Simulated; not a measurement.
# Quasiparticle gap of BP (honeycomb bilayer)

Aim: the quasiparticle gap of BP (honeycomb bilayer), starting from PBEsol.

Method: PBEsol, then G0W0 on it, plane waves, PAW.

In doubt: masses and optical values from hybrid runs of this build are listed as unsure (in some of the runs), which bears on the screening that GW takes from such a start.

## 1. The starting structure

The cell holds 4 atoms: 2 B and 2 P. Cell: a = 3.191 Å, b = 3.191 Å, c = 30.600 Å, α = 90.0°, β = 90.0°, γ = 120.0°. Regions: layer 1 (BP-hc), 2 atoms (1 B and 1 P); layer 2 (BP-hc), 2 atoms (1 B and 1 P). Vacuum lies along c.

The structure was relaxed with PBEsol-D3(BJ). The runs that relaxed it are not among those shown. The Coulomb interaction is cut off across the vacuum.

The logs state that the PAW files were generated under PBE.

## 2. The PBEsol band structure

Levels along a band path and on the mesh show where this functional puts the band edges.

This step: DFT, PBEsol, plane waves, PAW; PAW set soft_1.

Contents of input.yaml:

```yaml
crystal:
  lattice:
    - [3.1908622523, 0.0, 0.0]
    - [-1.5954311262, 2.7633677705, 0.0]
    - [0.0, 0.0, 30.6]
  atoms:
    - { symbol: B, position: [0.3333333333, 0.6666666667, 0.4395685504] }
    - { symbol: P, position: [0.6666666667, 0.3333333333, 0.4399231352] }
    - { symbol: B, position: [0.0, 0.0, 0.5604314496] }
    - { symbol: P, position: [0.6666666667, 0.3333333333, 0.5600768648] }
  periodic: [true, true, false]
kpoints:
  mp_grid: { grid: [9, 9, 1] }
  band_path:
    path:
      - [0, 0, 0]
      - [0.5, 0, 0]
      - [0.3333333333333, 0.3333333333333, 0]
      - [0, 0, 0]
    npoints: 10
hamiltonian:
  xc: pbesol
  pseudopotentials: { kind: paw, paw: { folder: soft_1 }, xc_functional: pbe }
scf:
  occupations: { method: fermi_dirac, width: 0.02 }
  n_extra_bands: 5
output:
  eigenvalues: true
  write_density: true
  write_potential: true
  elf: true
  volumetric_format: npy
```

Run with:

```bash
> dft run input.yaml --threads 4 --pin off --max-ram 17510MiB --backend cpu --events-out ev --progress --plain --runs-dir out
```

Numbers of over 12 decimals in the logs are rounded to 6 here.

Log:

```text
scf.n_extra_bands = 5 over 8 filled bands (N_el = 16.0): the run solves 13 bands
Engine: dft, x86_64-unknown-linux-gnu
Pseudopotentials: kind: paw
Pseudopotential: B, paw, valence charge 3, recommended cutoff 420 eV (normal), soft_1/B.paw
Pseudopotential: P, paw, valence charge 5, recommended cutoff 420 eV (normal), soft_1/P.paw
Functional definition: PBEsol
  exchange = pbesol_x
  correlation = pbesol_c
Crystal: 4 atoms, lattice volume = 269.816 Å³
Basis set: ecut = 420 eV, 5299 PW (Γ)
Bands: 13, of which v1, the nominal top of the filled ones, is band 8 counted from 1 (7 counted from 0)
Symmetry: 12 space group operations
Space group: P-3m1 (ITA 164), of the structure as read, at distance tolerance 6.5e-5 Å
k-points: 12 of 81
Non-local potential: B, projectors of the file, l = 0: 2, l = 1: 2, l = 2: 1
Non-local potential: P, projectors of the file, l = 0: 2, l = 1: 2, l = 2: 1
PAW form: soft (Blöchl's): semilocal exchange-correlation on the pseudo side does not see the compensation charge
PAW frozen core: B, regenerated for the run's functional, and the local potential with it (the file was generated under x = pbe(κ = 0.804, μ = 0.219515), c = pbe(β = 0.066725))
PAW frozen core: P, regenerated for the run's functional, and the local potential with it (the file was generated under x = pbe(κ = 0.804, μ = 0.219515), c = pbe(β = 0.066725))
PAW one-centre angular grid: B, 110 points (default); XC on 64 Gauss nodes
PAW one-centre angular grid: P, 110 points (default); XC on 64 Gauss nodes
Initial density: superposition of atomic densities (neutral atoms: chi_scale 0, normalization atom)
Initial wavefunctions: pseudopotential atomic-orbital guess
Functional: x = pbesol(κ = 0.804, μ = 0.123457), c = pbesol(β = 0.046)
SCF iter   1: F=—  HF=-1786.929240 eV  |F-HF|=—  |Δ(HF+E_count)|=         —  Δρ=3.92e-2  dr2=4.88e0  ethr=3.10e-3  ⟨swp⟩=14.1  Hψ=2002  notcnv=0
preconditioner: auto → LDOS  [metal: Δε(μ)=0.000 eV  Ē_g=10.769 eV  σ=0.020 eV  W_gap=0.00  n_scr=16 (ndim 8)  ℏωp=9.0 eV  f_vac=0.712  D(μ)=1.23/eV (n_scr^D=8)  β→1.0]
SCF iter   2: F=—  HF=-1785.527116 eV  |F-HF|=—  |Δ(HF+E_count)|=    1.40e0  Δρ=1.98e-2  dr2=1.25e0  ethr=3.10e-3  ⟨swp⟩=5.6  Hψ=596  notcnv=0  defer=12
preconditioner: auto → none  [insulator: Δε(μ)=0.874 eV  Ē_g=10.298 eV  σ=0.020 eV  W_gap=1.00  n_scr=16 (ndim 8)  ℏωp=9.0 eV  f_vac=0.725  D(μ)=0.00/eV (n_scr^D=0)  ε∞_Penn≈1.8  β→0.5]
SCF iter   3: F=—  HF=-1785.241134 eV  |F-HF|=—  |Δ(HF+E_count)|=   2.86e-1  Δρ=2.61e-3  dr2=2.05e-2  ethr=3.10e-3  ⟨swp⟩=3.9  Hψ=466  notcnv=0  defer=10
SCF iter   4: F=—  HF=-1785.247061 eV  |F-HF|=—  |Δ(HF+E_count)|=   5.93e-3  Δρ=1.04e-3  dr2=7.84e-3  ethr=1.28e-4  ⟨swp⟩=4.2  Hψ=407  notcnv=0  defer=10
SCF iter   5: F=—  HF=-1785.247875 eV  |F-HF|=—  |Δ(HF+E_count)|=   8.14e-4  Δρ=5.63e-4  dr2=2.69e-3  ethr=4.90e-5  ⟨swp⟩=4.2  Hψ=362  notcnv=0  defer=10
SCF iter   6: F=—  HF=-1785.247909 eV  |F-HF|=—  |Δ(HF+E_count)|=   3.47e-5  Δρ=2.41e-4  dr2=4.96e-4  ethr=1.68e-5  ⟨swp⟩=3.1  Hψ=250  notcnv=0  defer=10
SCF iter   7: F=—  HF=-1785.247998 eV  |F-HF|=—  |Δ(HF+E_count)|=   8.82e-5  Δρ=4.22e-5  dr2=3.78e-6  ethr=3.10e-6  ⟨swp⟩=3.7  Hψ=318  notcnv=0  defer=10
SCF iter   8: F=—  HF=-1785.248018 eV  |F-HF|=—  |Δ(HF+E_count)|=   2.03e-5  Δρ=1.35e-5  dr2=5.43e-7  ethr=2.36e-8  ⟨swp⟩=3.8  Hψ=347  notcnv=0  defer=10
SCF iter   9: F=—  HF=-1785.248018 eV  |F-HF|=—  |Δ(HF+E_count)|=   4.28e-7  Δρ=3.79e-6  dr2=1.33e-7  ethr=6.25e-10  ⟨swp⟩=14.1  Hψ=1199  notcnv=0
SCF iter  10: F=-1785.248018 eV  HF=-1785.248018 eV  |F-HF|=4.41e-9  |Δ(HF+E_count)|=   2.19e-8  Δρ=1.20e-6  dr2=7.61e-9  ethr=6.25e-10  ⟨swp⟩=2.8  Hψ=349  notcnv=0
SCF 1 converged in 10 iterations: F = -1785.248018 eV  dr2 = 7.61e-9
  greatest PAW one-centre occupation: 0.767 electrons in one spin orbital (limit 2), on the P atom at site 3 (counted from 0), in its partial waves of l = 0
NSCF: frozen V_eff on 31 k-points
WARN: The output density's exchange-correlation potential varies sharply where the density is thin. Do not read a vacuum level from v_tot or v_xc, or from such a field of the output density. On a cell that repeats whose density bears no net charge and no dipole along the vacuum's axis use v_es (v_loc + v_h of the components); under efield.dipole_correction with no amplitude use v_es + v_field, which holds any externa [...]
SCF converged after 10 iterations
Free energy (F): -1785.248018 eV
Harris-Foulkes:  -1785.248018 eV  (|F-HF|=4.41e-9)
Internal energy: -1785.247981 eV  (E = F + TS)
E sigma→0 (E₀):  -1785.248000 eV
Entropy (-TS):   -0.000037 eV (-0.009 meV/atom)
Fermi energy:    -4.515102 eV
--- Per-component energies (eV) ---
  E_band       = -179.981221
  E_kinetic    = 236.298145
  E_local      = -14581.505872  (includes V_loc(G=0)·N_el)
  E_nonlocal   = 81.861553
  E_hartree    = 7150.811838
  E_xc         = -208.495579
  E_vxc        = -197.555474  (∫ρ·V_xc dr)
  E_paw        = -1236.723169  (= ΣΔE_a)
  E_vpaw       = -20.707785  (= ΣTr[D̂ρ^β])
  E_aug_tail   = 0.000012  (compensation charges beyond the density's cutoff)
  E_ewald      = 6772.383478
  E_core_change = 0.121614  (= ΣΔE_core)
  E_smearing   = -0.000037  (= −TS)
  E_closure    = 0.000000  (closes the sum)
  Σ components = -1785.248018   (vs F -1785.248018, Δ=0.00e0)
--- Band table (eV; the first three rows and the last of 12) ---
  k-point 0: bands = [... 4 lower, -6.8184, -6.8184, -6.7917, -6.7917, -1.4401 (-1.4401°), -0.5602, -0.5194, -0.5194, ... 1 higher]
  k-point 1: bands = [... 4 lower, -7.7456, -7.6855, -7.1833, -7.1360, -1.2772 (-1.2772°), -0.8344 (-0.8345°), -0.7943 (-0.7943°), -0.3091, ... 1 higher]
  k-point 2: bands = [... 4 lower, -9.2214, -8.0216, -7.8913, -7.8269, -1.6060, -1.3975, -0.4642 (-0.4643°), 0.1869, ... 1 higher]
  k-point 11: bands = [... 4 lower, -11.5742, -11.5742, -5.7713, -4.6341, -4.3822, -4.3822, 1.1112, 1.1112, ... 1 higher]
  ° read free of the cell's end (the report's vacuum.weakly_bound_levels)
```

Run time: 1.4 s. Hardware: 4 threads of Intel Xeon 6975P-C (Granite Rapids), shared host; peak memory 0.55 GiB; 4.8 s of CPU time.

The column dr2 measures how far the density is from self-consistency, as an energy; F and HF (Harris–Foulkes) agree once it is small.

Numbers from this step:

- filled bands: 8
- gap: 0.2519 eV
- valence top at: K
- conduction bottom at: K
- least direct gap: 0.2519 eV
- cell height: 30.60 Å
- thickness between outer atoms: 3.698 Å
- ionisation potential (top face): 4.634 eV
- electron affinity (top face): 4.382 eV

Over mesh and path the gap is 0.252 eV, direct, at k = (0.333, 0.333, 0.000). The program's warnings for this run: xc potential rough in thin density.

Electronic bands along the path, in eV, zero at the top of the highest nominally filled band; v1 is the highest filled band, c1 the lowest empty one:

```tsv
point	v4	v3	v2	v1	c1	c2	c3	c4
Γ	-2.18	-2.18	-2.16	-2.16	3.19	4.07	4.11	4.11
halfway	-4.37	-3.43	-3.36	-3.18	2.88	3.09	4.25	4.43
M	-4.24	-4.17	-2.11	-1.31	0.64	1.18	2.19	2.43
halfway	-5.66	-5.56	-1.78	-0.95	0.65	1.02	4.19	4.46
K	-6.94	-6.94	-1.14	0.00	0.25	0.25	5.75	5.75
halfway	-4.40	-4.34	-4.03	-2.85	3.64	4.16	4.29	4.55
Γ	-2.18	-2.18	-2.16	-2.16	3.19	4.07	4.11	4.11
```

Valence density in the ca plane at fractional y = 0.333, with atoms of P within 0.2 Å of it. It is the smooth field of the valence electrons, not physical close to the nuclei.

Ten even steps from '0' (0.00 e/Å³) to '9' (0.76 e/Å³), each cell a mean:
```
00000000000000000002589842000248985200000000
00000000000000000013775763101367677310000000
00000000000000000013741573101375147310000000
00000000000000000013687863101368786310000000
00000000000000000002489742000247984200000000
00000000000000000001356421000124653100000000
00000000000000000001245321000123542100000000
00000000000000000001356531000135653100000000
```
Columns run along c (16.0 Å, from fractional 0.18 to 0.70 of the cell), rows up along a (3.2 Å). Atoms in or near the plane, at fractional coordinates: P at (0.44, 0.67), P at (0.56, 0.67).

Electrostatic potential energy in the ca plane at fractional y = 0.333, with atoms of P within 0.2 Å of it. With pseudopotentials it is smooth inside the atoms' cores, unlike the true potential.

Ten even steps from '0' (-52 eV) to '9' (0 eV), each cell a mean:
```
99999999999999999999854689999986458999999999
99999999999999999998500158999851005899999999
99999999999999999998300048999840003899999999
99999999999999999998510168999861015899999999
99999999999999999999865689999986568999999999
99999999999999999999988899999998889999999999
99999999999999999999988899999998889999999999
99999999999999999999988899999998889999999999
```
Columns run along c (16.0 Å, from fractional 0.18 to 0.70 of the cell; values clipped at the 3rd and 97th percentile), rows up along a (3.2 Å). Atoms in or near the plane, at fractional coordinates: P at (0.44, 0.67), P at (0.56, 0.67).

## 3. G0W0 on the 6×6×1 mesh

G0W0 replaces the xc potential by a self-energy built once from the orbitals of the start. Levels are corrected in the window of bands that the input names, at points of the mesh.

This step: G0W0 on PBEsol, plane waves, PAW; PAW set soft_1.

input.yaml, the sections that differ from step 2:

```yaml
kpoints:
  mp_grid: { grid: [6, 6, 1] }
scf:
  occupations: { method: fixed }
  convergence: { dr2_threshold: 1.0e-10 }
gw:
  n_empty_bands: 397
  ecut_chi: 75.0
  qp_bands: [v2, c2]
  qp_kpoints: band_edges
  screening: { model: contour_deformation }
# crystal, hamiltonian: as in step 2
# output: removed
```

Log:

```text
[...]
Crystal: 4 atoms, lattice volume = 269.816 Å³
Basis set: ecut = 420 eV, 5299 PW (Γ)
Bands: 12, of which v1, the nominal top of the filled ones, is band 8 counted from 1 (7 counted from 0)
[... 1 set-up line as in the run before ...]
[...]
k-points: 7 of 36
[...]
SCF iter   1: F=—  HF=-1786.898436 eV  |F-HF|=—  |Δ(HF+E_count)|=         —  Δρ=3.92e-2  dr2=4.89e0  ethr=3.10e-3  ⟨swp⟩=7.4  Hψ=691  notcnv=0  defer=11
[...]
SCF iter  11: F=-1785.219919 eV  HF=-1785.219919 eV  |F-HF|=4.55e-13  |Δ(HF+E_count)|=  1.03e-10  Δρ=3.46e-8  dr2=4.09e-12  ethr=1.00e-12  ⟨swp⟩=14.0  Hψ=691  notcnv=0
SCF 1 converged in 11 iterations: F = -1785.219919 eV  dr2 = 4.09e-12
[...]
NSCF: frozen V_eff on 7 k-points
G₀W₀ screening: q 1/7
[... further progress lines ...]
SCF converged after 11 iterations
Free energy (F): -1785.219919 eV
[...]
Internal energy: -1785.219919 eV  (E = F + TS)
E sigma→0 (E₀):  -1785.219919 eV
Fermi energy:    -4.627123 eV
[...]
--- Band table (eV; the first three rows and the last of 7) ---
  k-point 0: bands = [... 4 lower, -6.8240, -6.8240, -6.7974, -6.7974, -1.4422 (-1.4422°), -0.5612, -0.5222, -0.5222]
  k-point 1: bands = [... 4 lower, -8.5832, -8.3699, -7.5349, -7.4775, -1.3307 (-1.3307°), -1.1029 (-1.1029°), -0.7977, -0.0225]
  k-point 2: bands = [... 4 lower, -8.5069, -8.4347, -8.2252, -7.0856, -2.2177, -2.0605, -1.8300, -1.2484]
  k-point 6: bands = [... 4 lower, -11.5793, -11.5793, -5.7657, -4.6271, -4.3949, -4.3949, 1.1070, 1.1070]
  ° read free of the cell's end (the report's vacuum.weakly_bound_levels)
--- G₀W₀: contour deformation, 8 samples at zero and on the imaginary axis and 2 off it, 36 q-points, 397 empty bands' worth ---
  eigenvalues of the whole cell's RPA ε∞ on this k-mesh (on a slab, of 1 + 4πα/V) = 1.1703, 166.6009, 166.6009; static W/v taken at q = 0 is 0.139150
  gw.qp_kpoints: band_edges: 4 of 7 stored k-points solved, in 1 pass; an edge of the gap read off the rows below is read off those points alone
    valence top: of the k-points left out ik 5 came nearest to being solved in a further pass, in band 8 (counted from 1, as in the quasiparticle table): it holds the edge there only if its correction is more favourable than any solved in that band by at least 1.345 eV; those differ by 0.098 eV
    conduction bottom: of the k-points left out ik 5 came nearest to being solved in a further pass, in band 9 (counted from 1, as in the quasiparticle table): it holds the edge there only if its correction is more favourable than any solved in that band by at least 0.671 eV; those differ by 0.420 eV
  `?` marks the rows in doubt; gw_qp.tsv's column doubts and the gw_qp event give each row's grounds
    ik  band        ε_KS         Σx   Σc(E_QP)       V_xc       Z   E_QP_lin       E_QP  E_QP is
     0     7     -6.7974   -17.8026     2.5177   -15.1691  0.5850    -6.9162    -6.9132  root ?
     0     8     -6.7974   -17.8026     2.5177   -15.1691  0.5850    -6.9162    -6.9132  root ?
     0     9     -1.4422    -2.7056    -3.2484    -5.8246  0.6411    -1.5674    -1.5716  root
     0    10     -0.5612    -1.0487    -2.1627    -2.9406  0.6640    -0.7953    -0.8319  root
     1     7     -7.5349   -17.7713     2.7498   -14.8942  0.5689    -7.6666    -7.6622  root ?
     1     8     -7.4775   -17.8095     2.7236   -14.9560  0.5770    -7.6113    -7.6074  root ?
     1     9     -1.3307    -6.8204    -4.6978   -11.8088  0.5973    -1.0161    -1.0401  root ?
     1    10     -1.1029    -7.6756    -5.0071   -13.0244  0.5691    -0.7322    -0.7612  root ?
     3     7     -6.7396   -13.7895     1.7625   -11.9090  0.6919    -6.8387    -6.8576  root ?
     3     8     -5.9496   -13.2055     1.1266   -12.0071  0.5919    -6.0220    -6.0213  root ?
     3     9     -3.9982    -7.7400    -3.4065   -11.2121  0.6051    -3.9319    -3.9326  root
     3    10     -3.4637    -7.2035    -3.9476   -11.2500  0.5619    -3.3628    -3.3648  root ?
     6     7     -5.7657   -13.5810     1.0399   -12.4173  0.5541    -5.8925    -5.8895  root ?
     6     8     -4.6271   -13.7432     0.4654   -13.2460  0.6024    -4.6590    -4.6589  root
     6     9     -4.3949    -7.5789    -3.3739   -11.0494  0.5891    -4.2964    -4.2984  root ?
     6    10     -4.3949    -7.5789    -3.3739   -11.0494  0.5891    -4.2964    -4.2984  root ?
```

It took 25 s on 4 threads; peak memory 2.1 GiB; 97 s of CPU time.

Numbers from this step:

| Quantity | Value |
| --- | --- |
| bands summed | 405 |
| plane waves in the screening matrix | 379 |
| q-points in the mesh | 36 |
| G0W0 gap over the corrected points | 0.3606 eV |
| k of the valence top | 0.3333, 0.3333, 0 |
| k of the conduction bottom | 0.3333, 0.3333, 0 |
| starting gap on the mesh | 0.2322 eV |
| Z at the valence top | 0.6024 |
| Z at the conduction bottom | 0.5891 |
| least direct G0W0 gap over the corrected points | 0.3606 eV |

Over 4 of 7 irreducible mesh points the G0W0 gap is 0.361 eV, direct, at k = (0.333, 0.333, 0.000). The PBEsol gap of this run on the mesh is 0.232 eV. The two states that bound the G0W0 gap lie that far apart at the start, so the correction of the gap is 0.361 − 0.232 = +0.129 eV. The start of this run differs from the step before in mesh (9×9×1 and 6×6×1) and occupations. The program marks 12 of the 16 corrected levels as in doubt (Z under floor, Σc rises), among them the conduction bottom.

Labels follow the order of the start: v1 is the top filled band, c1 the lowest empty one; levels that stay degenerate share a row, the window can cut a multiplet, doubted levels are not marked in this list, bands outside the window were not corrected, and the list may be a part of the corrected levels. The levels before and after the correction (eV, zero at the valence-band top of each column):

```tsv
	conduction bottom	valence top
Kohn-Sham	0.23	0.00
G0W0	0.36	0.00
```

```tsv
	level	occupation	energy (eV)
Kohn-Sham	(0.333 0.333 0) v2	2	-1.139
Kohn-Sham	(0.333 0.333 0) v1	2	0.000
Kohn-Sham	(0.333 0.333 0) c1-c2	0	0.232
G0W0	(0.333 0.333 0) v2	2	-1.231
G0W0	(0.333 0.333 0) v1	2	0.000
G0W0	(0.333 0.333 0) c1-c2	0	0.361
```

The parts of the quasiparticle energy for the two states that bound the G0W0 gap, in eV on the run's own scale (QP = start + Σx + Σc − Vxc, with Σc at the quasiparticle energy):

```tsv
edge	k	band	start	Σx	Σc	Vxc	Z	QP
valence top	(0.333, 0.333, 0.000)	8	−4.627	−13.743	0.465	−13.246	0.602	−4.659
conduction bottom	(0.333, 0.333, 0.000)	9	−4.395	−7.579	−3.374	−11.049	0.589	−4.298
```

## 4. The runs together

Each gap is the least one over the points named; times are wall times on shared hosts, not benchmarks. A G0W0 time includes the run's own self-consistent start. Rows marked * are further runs, not shown as steps, whose inputs differ from the G0W0 step on the same start in the columns given; solver thresholds can differ too. Rows marked ? have an edge level that the program doubts.

```tsv
level	mesh	files, cutoff	bands summed, screening	points	gap (eV)	valence top	conduction bottom	least direct gap (eV)	time
PBEsol	9×9×1	soft_1 PAW, 420 eV	-	mesh and path	0.252	(0.333, 0.333, 0.000)	(0.333, 0.333, 0.000)	0.252	1.4 s
G0W0@PBEsol*?	6×6×1	soft_1 PAW, 420 eV	168, 41 eV	5 of 7 irreducible mesh points	0.315	(0.333, 0.333, 0.000)	(0.333, 0.333, 0.000)	0.315	6.9 s
G0W0@PBEsol?	6×6×1	soft_1 PAW, 420 eV	405, 75 eV	4 of 7 irreducible mesh points	0.361	(0.333, 0.333, 0.000)	(0.333, 0.333, 0.000)	0.361	25 s
```

## 5. What came out

```
PBEsol gap over mesh and path                       : 0.252 eV, direct, at k = (0.333, 0.333, 0.000)
G0W0@PBEsol gap over 4 of 7 irreducible mesh points : 0.361 eV, direct, at k = (0.333, 0.333, 0.000)
GW settings                                         : 6×6×1 mesh, 397 empty bands, screening to 75 eV, PAW set soft_1 files
known limits                                        : finite bands, screening cutoff and k mesh; no spin-orbit coupling in G0W0
```

In words: Over 4 of 7 irreducible mesh points the G0W0 gap is 0.361 eV, direct, at k = (0.333, 0.333, 0.000). The PBEsol gap of this run on the mesh is 0.232 eV. The two states that bound the G0W0 gap lie that far apart at the start, so the correction of the gap is 0.361 − 0.232 = +0.129 eV. The valence state moves by −4.659 − (−4.627) = −0.032 eV and the conduction state by −4.298 − (−4.395) = +0.097 eV, on the run's own scale; how far single levels stand from their limit in bands is not shown. Both edges that PBEsol shows over mesh and path lie at k points where levels were corrected. Levels at other points were not corrected, so a lower G0W0 gap elsewhere in the zone is not ruled out. From 168 bands and 41 eV to 405 bands and 75 eV the gap moves by 0.361 − 0.315 = +0.046 eV; bands and screening cutoff rise together, so their parts are not told apart. Two runs can't test a law of convergence, so the limit is not known. G0W0 on other starts in this series, not shown as steps and not all at these settings: 0.671 eV on HSE06 (6×6×1, soft_1 PAW, 192 bands, 45 eV). For the G0W0 step: the program marks 12 of the 16 corrected levels as in doubt (Z under floor, Σc rises), among them the conduction bottom. The G0W0 runs are scalar-relativistic. No pair of G0W0 runs that differ in the mesh alone is shown (6×6×1 is a supercell whose nearest images lie 19 Å apart), so the error from the mesh is not known here. G0W0 is shown with one set of atomic data (soft_1 PAW), so the error from the files is not known here.

[Paths, hosts, dates, memory and timing lines, banners, echoed tables and standing remarks are left out of the program output.]

[Logs are printed without paths, hosts, clocks, repeated set-up lines and the standing remarks that a program may print on its own settings, such as how far it seeks lower states.]

[Runs of the session that timed out or met a known fault of the program may be left out.]

[Cells called generated may have been cut or substituted from an entry of the Crystallography Open Database or the Materials Project.]

[Hosts, paths, dates, database ids (printed as entryN), source tags and the programs' standing remarks are cut or masked in the printed files.]
